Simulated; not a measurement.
**Computing U for Eu in EuS in the rock-salt structure**

Aim: see how the computed U of Eu in EuS in the rock-salt structure follows the conditions that the steps change.

Calculated with an electronic-structure code; functionals named at each step; plane waves, U on orthogonalised atomic orbitals unless named otherwise, collinear spin, no spin–orbit coupling.

## (1) Starting point

It takes space group Fm-3m (No. 225, cubic). Conventional cell: a = 5.808 Å, b = 5.808 Å, c = 5.808 Å, α = 90.00°, β = 90.00°, γ = 90.00°. Eu has 6 S at 2.90 Å nearest. Nearest to S lie 6 Eu at 2.90 Å. rocksalt prototype, lattice guessed from radii. Farther neighbours and most contacts between anions are not listed.

This cell was built for the study (rocksalt prototype, lattice guessed from radii), not taken from an experiment; the compound need not form in this structure.

The parent cell was relaxed beforehand under LDA with U = 6 eV on Eu f, ortho-atomic projectors, from parallel moments.

## (2) The magnetic state

The response depends on the magnetic state, so a state is chosen first, with a typed U.

3 starts were run under PBEsol with U = 5.88 eV on Eu f, ortho-atomic projectors; the lowest per atom is taken, and its run is shown. Energies are taken at zero occupation width.

File input.yaml:

```yaml
crystal:
  lattice:
    - [0.0, 2.904100442, 2.904100442]
    - [2.904100442, 0.0, 2.904100442]
    - [2.904100442, 2.904100442, 0.0]
  atoms:
    - { symbol: Eu, position: [0.0, 0.0, 0.0], spin: 7.0 }
    - { symbol: S, position: [0.5, 0.5, 0.5] }
magnetization:
  spin_polarized: true
kpoints:
  mp_grid: { grid: [8, 8, 8] }
hamiltonian:
  xc: pbesol
  hubbard:
    sites: [{ species: Eu, l: f, u_eff: 5.88 }]
    projectors: ortho-atomic
scf:
  occupations: { method: fermi_dirac, width: 0.05 }
output:
  eigenvalues: true
```

Command:

```sh
$ dft run input.yaml --threads 4 --pin off --max-ram 8192MiB --backend cpu --events-out ev --progress --plain --runs-dir out
```

Numbers of over 12 decimals in the logs are rounded to 6 here.

Log:

```text
Engine: dft, aarch64-unknown-linux-gnu
Pseudopotentials: kind: paw
Pseudopotential: Eu, paw, valence charge 17, recommended cutoff 420 eV (normal), Eu.paw
Pseudopotential: S, paw, valence charge 6, recommended cutoff 420 eV (normal), S.paw
Functional definition: PBEsol
  exchange = pbesol_x
  correlation = pbesol_c
Crystal: 2 atoms, lattice volume = 48.985 Å³
Basis set: ecut = 420 eV, 941 PW (Γ)
Bands: 22, of which v1, the nominal top of the filled ones, is band 12 counted from 1 (11 counted from 0)
Symmetry: 48 space group operations
Space group: Fm-3m (ITA 225), of the structure as read, at distance tolerance 3.7e-5 Å
Magnetic group: BNS 225.116 (UNI 1618), of the structure as read, at distance tolerance 3.7e-5 Å
k-points: 29 of 512
Non-local potential: Eu, projectors of the file, l = 0: 3, l = 1: 2, l = 2: 2, l = 3: 3
Non-local potential: S, projectors of the file, l = 0: 2, l = 1: 2, l = 2: 2
PAW form: soft (Blöchl's): semilocal exchange-correlation on the pseudo side does not see the compensation charge
PAW frozen core: Eu, regenerated for the run's functional, and the local potential with it (the file was generated under x = pbe(κ = 0.804, μ = 0.219515), c = pbe(β = 0.066725))
PAW frozen core: S, regenerated for the run's functional, and the local potential with it (the file was generated under x = pbe(κ = 0.804, μ = 0.219515), c = pbe(β = 0.066725))
PAW one-centre angular grid: Eu, 590 points (default); XC on 64 Gauss nodes
PAW one-centre angular grid: S, 110 points (default); XC on 64 Gauss nodes
Initial density: superposition of atomic densities (chi_scale 0.1, normalization cell)
[...]
Magnetization: 7.0000 μB (15.0000 up, 8.0000 down)
Absolute magnetization: 7.1446 μB (∫|ρ↑−ρ↓|, with the PAW one-centre terms)
Spin contamination: 0.0111 ħ² per cell (⟨S²⟩ above its minimum at these occupations)
Per-site moments (μB) at R_I (Å): [(6.837971, 1.197941432325), (-0.068166, 1.197941432325)]
Free energy (F): -9553.384651 eV
Harris-Foulkes:  -9553.384651 eV  (|F-HF|=1.53e-9)
Internal energy: -9553.384154 eV  (E = F + TS)
E sigma→0 (E₀):  -9553.384402 eV
Entropy (-TS):   -0.000497 eV (-0.249 meV/atom)
Fermi energy:    10.139389 eV
--- Per-component energies (eV) ---
  E_band       = 3.426477
  E_kinetic    = 460.522049
  E_local      = -2085.984121  (includes V_loc(G=0)·N_el)
  E_nonlocal   = 510.474004
  E_hartree    = 831.498652
  E_xc         = -273.224062
  E_vxc        = -291.327715  (∫ρ·V_xc dr)
  E_hubbard    = 0.237069  (on-site DFT+U / exact-exchange correction)
  E_vhub       = -19.950839  (the Hubbard potential's part of the band-sum identity)
  E_paw        = -6874.890038  (= ΣΔE_a)
  E_vpaw       = -233.305842  (= ΣTr[D̂ρ^β])
  E_aug_tail   = 0.000002  (compensation charges beyond the density's cutoff)
  E_ewald      = -2122.666489
  E_core_change = 0.648780  (= ΣΔE_core)
  E_smearing   = -0.000497  (= −TS)
  E_closure    = 0.000000  (closes the sum)
  Σ components = -9553.384651   (vs F -9553.384651, Δ=0.00e0)
--- Band table (eV; the first three rows and the last of 58) ---
  k-point 0 ↑: bands = [... 8 lower, 8.8896, 9.1238, 9.1238, 9.1238, 10.1161, 10.1161, 10.1161, 12.2615, ... 6 higher]
  k-point 1 ↑: bands = [... 8 lower, 8.8996, 9.0931, 9.0931, 9.1246, 9.7018, 9.8118, 9.8118, 12.3720, ... 6 higher]
  k-point 2 ↑: bands = [... 8 lower, 8.9237, 9.0291, 9.0291, 9.1268, 9.3085, 9.3855, 9.3855, 12.7178, ... 6 higher]
  k-point 28 ↓: bands = [... 8 lower, 13.5316, 13.5316, 15.8073, 16.5164, 17.7257, 19.1217, 19.1217, 19.4803, ... 6 higher]
Occupation matrices written to <dir>
[key lines of the parts left out:]
SCF converged after 15 iterations (9 of them in the search for the orbital order of the open f shells)
```

It took 2.9 s on 4 threads of Arm Neoverse V2, shared host; peak memory 0.4 GiB.

| start | atoms | final state | energy (meV an atom) |
| --- | --- | --- | --- |
| parallel + | 2 | ferromagnetic | 0.0 |
| compensated q=(0,0,1/2) +− | 4 | antiferromagnetic | 4.3 |
| compensated q=(0,1/2,1/2) +− | 4 | antiferromagnetic | 5.7 |

Spin moment in the sphere by atom:

| atom | spin moment in the sphere (μB) |
| --- | --- |
| Eu1 | 6.84 |
| S2 | -0.07 |

Spin density of the compensated q=(0,0,1/2) +− start:

Spin density in the ac plane at fractional y = 0.000, with atoms of Eu within 0.2 Å of it.

Ten even steps from '0' (-15 e/Å³) to '9' (15 e/Å³), each cell a mean:
```
88555555555556
56555555555555
55555555555555
55555555555555
55555555544455
55555555444444
44555544444444
44444444444444
44444444444444
44444444444444
34444444444432
02444444444430
11444444444443
43444444444444
44444444444444
44444444444444
44444444455544
44444444555555
55444455555555
55555555555555
55555555555555
55555555555555
65555555555567
97555555555569
```
Columns run along a (4.1 Å), rows up along c (8.2 Å). Atoms in or near the plane, at fractional coordinates: Eu at (0.00, 0.00), Eu at (0.00, 0.50).

## (3) PBE, q-mesh 2×2×2, from U = 6 eV

The response is now measured on a state that already has a U. Where the value that comes out equals the one put in, U is self-consistent.

input.yaml, the sections that differ from step 2:

```yaml
crystal:
  lattice:
    - [0.0, 2.904100442, 2.904100442]
    - [2.904100442, 0.0, 2.904100442]
    - [2.904100442, 2.904100442, 0.0]
  atoms:
    - { symbol: Eu, position: [0.0, 0.0, 0.0], spin: 7.5 }
    - { symbol: S, position: [0.5, 0.5, 0.5] }
kpoints:
  mp_grid: { grid: [6, 6, 6] }
hamiltonian:
  xc: pbe
  hubbard:
    sites: [{ species: Eu, l: f, u_eff: linear-response, starting_u: 6.0 }]
    projectors: ortho-atomic
    lr: { qmesh: [2, 2, 2] }
# magnetization, scf, output: as in step 2
```

Log:

```text
[...]
davidson cushion auto → off  (block headroom 4 ≥ Hubbard manifold empty extent 4; pin scf.eigensolver.cushion to override)
LR-U cycle 1: input U_eff = [6.000] eV
Crystal: 2 atoms, lattice volume = 48.985 Å³
Basis set: ecut = 420 eV, 941 PW (Γ)
Bands: 20, of which v1, the nominal top of the filled ones, is band 12 counted from 1 (11 counted from 0)
Symmetry: 48 space group operations
[...]
k-points: 16 of 216
[...]
Starting moments: Σ|m| = 7.5 μB on 1 of 2 sites
[...]
SCF iter   4: F=—  HF=-9669.978953 eV  |F-HF|=—  |Δ(HF+E_count)|=    2.86e0  Δρ=5.23e-3 (↑5.05e-3 ↓5.23e-3)  dr2=1.18e-2  dr2_m=7.05e-3  M=7.000 μB ∫|m|=7.147 μB  β_m=0.30  ethr=3.01e-4  ⟨swp⟩=4.8  Hψ=1954  notcnv=0
[...]
spin-set hold released at iteration 4 (site moments contracting): the magnetisation degrees of freedom join the quasi-Newton model from the next iteration; the mixer history was flushed
SCF iter   5: F=—  HF=-9671.236534 eV  |F-HF|=—  |Δ(HF+E_count)|=    1.26e0  Δρ=6.32e-3 (↑4.06e-3 ↓6.32e-3)  dr2=1.05e-2  dr2_m=8.66e-3  M=7.000 μB ∫|m|=7.143 μB  β_m=0.65  ethr=5.14e-5  ⟨swp⟩=4.2  Hψ=1830  notcnv=0
[...]
SCF iter  14: F=-9672.485065 eV  HF=-9672.485065 eV  |F-HF|=7.28e-12  |Δ(HF+E_count)|=  3.09e-11  Δρ=1.08e-7 (↑8.55e-8 ↓1.08e-7)  dr2=9.85e-12  dr2_m=2.30e-12  M=7.000 μB ∫|m|=7.138 μB  ethr=1.00e-12  ⟨swp⟩=3.8  Hψ=1315  notcnv=0
SCF 1 converged in 14 iterations: F = -9672.485065 eV  dr2 = 9.85e-12
[...]
LR-U reference ψ shed before the perturbed-orbit SCFs — 0.01 GiB of wavefunction and exchange-operator storage released
NSCF: frozen V_eff on 16 k-points
[...]
DFPT response loops at q = (0, 0, -0.5) (fractional): preconditioner auto → Kerker (q_TF=auto, 2.405 Å⁻¹) (partly filled bands, converged f_vac=0.000); β = 1.00, the filter's whole step (`scf.mixing.beta` (0.30) is not read by the response loops under this deck's `scf.mixing.preconditioner`; to damp them name `kerker` or `kerker_dos`, under which they read `scf.mixing.beta`, and type it under 1.00, their step now; both keys bind the ground state too); Broyden in place of MSR1
[...]
LR-U cycle 1: largest |computed − input| of the U and V asked for = 9.4559 eV
LR-U result after 1 cycle(s), on the 2×2×2 q mesh at shift [0, 0, 0]:
  orbit [0]: n₀ = 6.9537, χ₀ = -0.0315 eV⁻¹, χ = -0.0212 eV⁻¹, U = 15.456 eV (written back: yes)
  q = [0.0000, 0.0000, 0.0000], weight 0.1250: sites [0] shifted on 16 pairs of k-points with 20 bands, 6 passes, the loops' stops and last bands leave some 1.8e-6 eV⁻¹ in χ
[...]
SCF 2 converged in 12 iterations: F = -9672.267441 eV  dr2 = 4.56e-10
SCF converged after 12 iterations
Magnetization: 7.0000 μB (15.0000 up, 8.0000 down)
Absolute magnetization: 7.1368 μB (∫|ρ↑−ρ↓|, with the PAW one-centre terms)
[...]
Per-site moments (μB) at R_I (Å): [(6.892175, 1.197941432325), (-0.065672, 1.197941432325)]
Free energy (F): -9672.267441 eV
[...]
Internal energy: -9672.267440 eV  (E = F + TS)
E sigma→0 (E₀):  -9672.267441 eV
Entropy (-TS):   -0.000000 eV (-0.000 meV/atom)
Fermi energy:    9.869454 eV
[...]
--- Band table (eV; the first three rows and the last of 32) ---
  k-point 0 ↑: bands = [... 8 lower, 4.7760, 5.0077, 5.0077, 5.0077, 9.2727, 9.2727, 9.2727, 12.5484, ... 4 higher]
  k-point 1 ↑: bands = [... 8 lower, 4.8088, 4.9684, 4.9684, 5.0092, 8.1638, 8.6388, 8.6388, 12.7178, ... 4 higher]
  k-point 2 ↑: bands = [... 8 lower, 4.8806, 4.9034, 4.9034, 5.0124, 6.6035, 7.7048, 7.7048, 13.4113, ... 4 higher]
  k-point 15 ↓: bands = [... 8 lower, 12.4275, 15.4207, 15.9504, 16.9989, 17.9926, 18.2999, 20.3723, 22.1059, ... 4 higher]
Occupation matrices written to <dir>
```

Elapsed: 7.5 s, on 4 threads; peak memory 0.47 GiB; 27 s of CPU time.

Site by site:

| site | electrons | χ₀ (1/eV) | χ (1/eV) | U (eV) |
| --- | --- | --- | --- | --- |
| Eu1 | 6.954 | -0.03152 | -0.02122 | 15.46 |

For Eu1 the on-site elements alone give 1/χ₀ − 1/χ = 15.41 eV, the inverses of the full matrices 15.51 eV, and the program reports 15.46 eV, after an interpolation towards a dense mesh that it makes on unshifted meshes and on single cells of several shells. The state, moments and gap printed next belong to the closing SCF at this U.

Numbers from this step:

- magnetization: 7 μB
- final state: ferromagnetic
- largest moment: 6.892 μB

U on Eu is 15.46 eV.

## (4) PBE, q-mesh 2×2×2, isotropic strain to volume × 1.08

A change of volume alters both the overlap and the screening, so U need not stay put.

The cell differs from that of the last finished run.

input.yaml, the sections that differ from step 3:

```yaml
crystal:
  lattice:
    - [0.0, 2.9795651415, 2.9795651415]
    - [2.9795651415, 0.0, 2.9795651415]
    - [2.9795651415, 2.9795651415, 0.0]
  atoms:
    - { symbol: Eu, position: [0.0, 0.0, 0.0], spin: 7.5 }
    - { symbol: S, position: [0.5, 0.5, 0.5] }
hamiltonian:
  xc: pbe
  hubbard:
    sites: [{ species: Eu, l: f, u_eff: linear-response }]
    projectors: ortho-atomic
    lr: { qmesh: [2, 2, 2] }
# magnetization, kpoints, scf, output: as in step 3
```

Log:

```text
[...]
LR-U cycle 1: input U_eff = [0.000] eV
Crystal: 2 atoms, lattice volume = 52.904 Å³
Basis set: ecut = 420 eV, 1037 PW (Γ)
Bands: 20, of which v1, the nominal top of the filled ones, is band 12 counted from 1 (11 counted from 0)
Symmetry: 48 space group operations
[...]
k-points: 16 of 216
[...]
Starting moments: Σ|m| = 7.5 μB on 1 of 2 sites
[...]
SCF iter   7: F=—  HF=-9672.664622 eV  |F-HF|=—  |Δ(HF+E_count)|=   3.08e-1  Δρ=2.42e-3 (↑2.42e-3 ↓2.06e-3)  dr2=6.30e-3  dr2_m=6.40e-4  M=6.975 μB ∫|m|=7.101 μB  β_m=1.00  ethr=3.90e-5  ⟨swp⟩=3.2  Hψ=2762  notcnv=0
eigensolver tolerance schedule: the retry pair's looser diagonalisation over-reported the residual by 0.42 of it (diagonalisation noise at 0.47 of the residual, at the tolerance the schedule requests for it); recorded, not acted on — ethr = c·dr2/N_el stays at c = 1.0e-1
SCF iter   8: F=—  HF=-9672.790549 eV  |F-HF|=—  |Δ(HF+E_count)|=   1.26e-1  Δρ=8.89e-4 (↑4.95e-4 ↓8.89e-4)  dr2=1.87e-4  dr2_m=1.72e-4  M=6.973 μB ∫|m|=7.101 μB  β_m=0.30  ethr=2.74e-5  ⟨swp⟩=3.6  Hψ=1532  notcnv=0
[...]
SCF iter  17: F=-9672.894130 eV  HF=-9672.894130 eV  |F-HF|=1.82e-12  |Δ(HF+E_count)|=  2.33e-10  Δρ=8.17e-8 (↑8.17e-8 ↓6.87e-8)  dr2=6.69e-12  dr2_m=1.06e-12  M=6.974 μB ∫|m|=7.105 μB  ethr=1.00e-12  ⟨swp⟩=4.8  Hψ=1470  notcnv=0
SCF 1 converged in 17 iterations: F = -9672.894130 eV  dr2 = 6.69e-12
[...]
LR-U cycle 1: largest |computed − input| of the U and V asked for = 8.0907 eV
LR-U result after 1 cycle(s), on the 2×2×2 q mesh at shift [0, 0, 0]:
[...]
SCF 2 converged in 12 iterations: F = -9672.511307 eV  dr2 = 1.08e-9
SCF converged after 12 iterations
Magnetization: 7.0000 μB (15.0000 up, 8.0000 down)
Absolute magnetization: 7.1324 μB (∫|ρ↑−ρ↓|, with the PAW one-centre terms)
[...]
Per-site moments (μB) at R_I (Å): [(6.887488, 1.229071), (-0.063270, 1.229071)]
Free energy (F): -9672.511307 eV
[...]
Internal energy: -9672.511306 eV  (E = F + TS)
E sigma→0 (E₀):  -9672.511307 eV
Entropy (-TS):   -0.000001 eV (-0.000 meV/atom)
Fermi energy:    9.177948 eV
[...]
--- Band table (eV; the first three rows and the last of 32) ---
  k-point 0 ↑: bands = [... 8 lower, 7.0247, 7.2159, 7.2159, 7.2159, 8.6660, 8.6660, 8.6660, 11.3167, ... 4 higher]
  k-point 1 ↑: bands = [... 8 lower, 7.0466, 7.1790, 7.1790, 7.2173, 7.9171, 8.1643, 8.1643, 11.6907, ... 4 higher]
  k-point 2 ↑: bands = [... 8 lower, 7.0811, 7.1127, 7.1127, 7.2198, 7.3326, 7.4626, 7.4626, 12.3303, ... 4 higher]
  k-point 15 ↓: bands = [... 8 lower, 11.5116, 14.2369, 14.6616, 15.5912, 16.5843, 16.7445, 18.5412, 19.3573, ... 4 higher]
Occupation matrices written to <dir>
```

Wall time 8.1 s (4 threads); peak memory 0.49 GiB.

The response of each shell:

| site | electrons | χ₀ (1/eV) | χ (1/eV) | U (eV) |
| --- | --- | --- | --- | --- |
| Eu1 | 6.835 | -0.7052 | -0.1045 | 8.09 |

For Eu1 the on-site elements alone give 1/χ₀ − 1/χ = 8.15 eV, the inverses of the full matrices 7.85 eV, and the program reports 8.09 eV, after an interpolation towards a dense mesh that it makes on unshifted meshes and on single cells of several shells. The state, moments and gap printed next belong to the closing SCF at this U.

This step gave:

```yaml
magnetization: 7 μB
final_state: ferromagnetic
largest_moment: 6.887 μB
```

U on Eu is 8.09 eV. No earlier run differs from this one in a single respect, so no shift is read off.

## (5) PBEsol, q-mesh 2×2×2

U mends what the functional lacks, so it depends on the functional.

input.yaml, the sections that differ from step 4:

```yaml
crystal:
  lattice:
    - [0.0, 2.904100442, 2.904100442]
    - [2.904100442, 0.0, 2.904100442]
    - [2.904100442, 2.904100442, 0.0]
  atoms:
    - { symbol: Eu, position: [0.0, 0.0, 0.0], spin: 7.5 }
    - { symbol: S, position: [0.5, 0.5, 0.5] }
hamiltonian:
  xc: pbesol
  hubbard:
    sites: [{ species: Eu, l: f, u_eff: linear-response }]
    projectors: ortho-atomic
    lr: { qmesh: [2, 2, 2] }
# magnetization, kpoints, scf, output: as in step 4
```

Log:

```text
[...]
LR-U cycle 1: input U_eff = [0.000] eV
Crystal: 2 atoms, lattice volume = 48.985 Å³
Basis set: ecut = 420 eV, 941 PW (Γ)
Bands: 20, of which v1, the nominal top of the filled ones, is band 12 counted from 1 (11 counted from 0)
Symmetry: 48 space group operations
[...]
k-points: 16 of 216
[...]
Starting moments: Σ|m| = 7.5 μB on 1 of 2 sites
[...]
k-point 0 ↑: bands = [... 8 lower, 8.0888, 8.3266, 8.3266, 8.3266, 9.7574, 9.7574, 9.7574, 12.2890, ... 4 higher]
  k-point 1 ↑: bands = [... 8 lower, 8.1124, 8.2790, 8.2790, 8.3281, 8.9869, 9.1932, 9.1932, 12.4679, ... 4 higher]
  k-point 2 ↑: bands = [... 8 lower, 8.1503, 8.1958, 8.1958, 8.3312, 8.4351, 8.5116, 8.5116, 13.1637, ... 4 higher]
  k-point 15 ↓: bands = [... 8 lower, 12.1731, 15.1312, 15.6935, 16.7365, 17.7499, 18.0377, 19.6295, 20.2072, ... 4 higher]
Occupation matrices written to <dir>
[key lines of the parts left out:]
SCF converged after 12 iterations
Magnetization: 7.0000 μB (15.0000 up, 8.0000 down)
Free energy (F): -9553.314136 eV
Fermi energy:    9.968517 eV
```

Run time: 8.2 s. Hardware: 4 threads; peak memory 0.47 GiB.

Site by site:

| site | electrons | χ₀ (1/eV) | χ (1/eV) | U (eV) |
| --- | --- | --- | --- | --- |
| Eu1 | 6.791 | -0.8006 | -0.1093 | 7.85 |

For Eu1 the on-site elements alone give 1/χ₀ − 1/χ = 7.90 eV, the inverses of the full matrices 7.71 eV, and the program reports 7.85 eV, after an interpolation towards a dense mesh that it makes on unshifted meshes and on single cells of several shells. The state, moments and gap printed next belong to the closing SCF at this U.

Read from the output:

* magnetization: 7 μB
* final state: ferromagnetic
* largest moment: 6.856 μB

U on Eu is 7.85 eV. No earlier run differs from this one in a single respect, so no shift is read off.

## (6) PBE, q-mesh 2×2×2

A mesh of wavevectors stands for a supercell in which the shifted site is farther from its images.

Edit input.yaml of step 5 so:

```diff
@@ -13,3 +13,3 @@
 hamiltonian:
-  xc: pbesol
+  xc: pbe
   hubbard:
```

Log:

```text
[...]
LR-U cycle 1: input U_eff = [0.000] eV
Crystal: 2 atoms, lattice volume = 48.985 Å³
Basis set: ecut = 420 eV, 941 PW (Γ)
Bands: 20, of which v1, the nominal top of the filled ones, is band 12 counted from 1 (11 counted from 0)
Symmetry: 48 space group operations
[...]
k-points: 16 of 216
[...]
Starting moments: Σ|m| = 7.5 μB on 1 of 2 sites
[...]
k-point 0 ↑: bands = [... 8 lower, 8.1872, 8.4188, 8.4188, 8.4188, 9.8573, 9.8573, 9.8573, 12.5005, ... 4 higher]
  k-point 1 ↑: bands = [... 8 lower, 8.2108, 8.3725, 8.3725, 8.4203, 9.1003, 9.3013, 9.3013, 12.6925, ... 4 higher]
  k-point 2 ↑: bands = [... 8 lower, 8.2491, 8.2912, 8.2912, 8.4234, 8.5331, 8.6125, 8.6125, 13.3951, ... 4 higher]
  k-point 15 ↓: bands = [... 8 lower, 12.3988, 15.3472, 15.9102, 16.9289, 17.9274, 18.2468, 19.8606, 20.4347, ... 4 higher]
Occupation matrices written to <dir>
[key lines of the parts left out:]
SCF converged after 12 iterations
Magnetization: 7.0000 μB (15.0000 up, 8.0000 down)
Free energy (F): -9672.422894 eV
Fermi energy:    10.139717 eV
```

The job ended after 8.2 s (4 threads; peak memory 0.47 GiB).

The response of each shell:

| site | electrons | χ₀ (1/eV) | χ (1/eV) | U (eV) |
| --- | --- | --- | --- | --- |
| Eu1 | 6.802 | -0.7365 | -0.1071 | 7.92 |

For Eu1 the on-site elements alone give 1/χ₀ − 1/χ = 7.98 eV, the inverses of the full matrices 7.77 eV, and the program reports 7.92 eV, after an interpolation towards a dense mesh that it makes on unshifted meshes and on single cells of several shells. The state, moments and gap printed next belong to the closing SCF at this U.

Read from the output:

```yaml
magnetization: 7 μB
final_state: ferromagnetic
largest_moment: 6.861 μB
```

U on Eu is 7.92 eV here against 7.85 eV (+0.9 %) in the run that differs in the functional alone (PBEsol, q-mesh 2×2×2), at 1.0 times its CPU time.

(Part 1 of 3 ends here.)

[Logs and program files are shortened in this print: banners, set-up blocks, solver, clock and traceback lines can be left out without a mark of their own.]

[Logs are printed without paths, hosts, clocks, repeated set-up lines and the standing remarks that a program may print on its own settings, such as how far it seeks lower states.]

[Hosts, paths, dates, database ids (printed as entryN), source tags and the programs' standing remarks are cut or masked in the printed files.]

[Where a cell is said to come from a database of computed structures, the database is the Materials Project.]
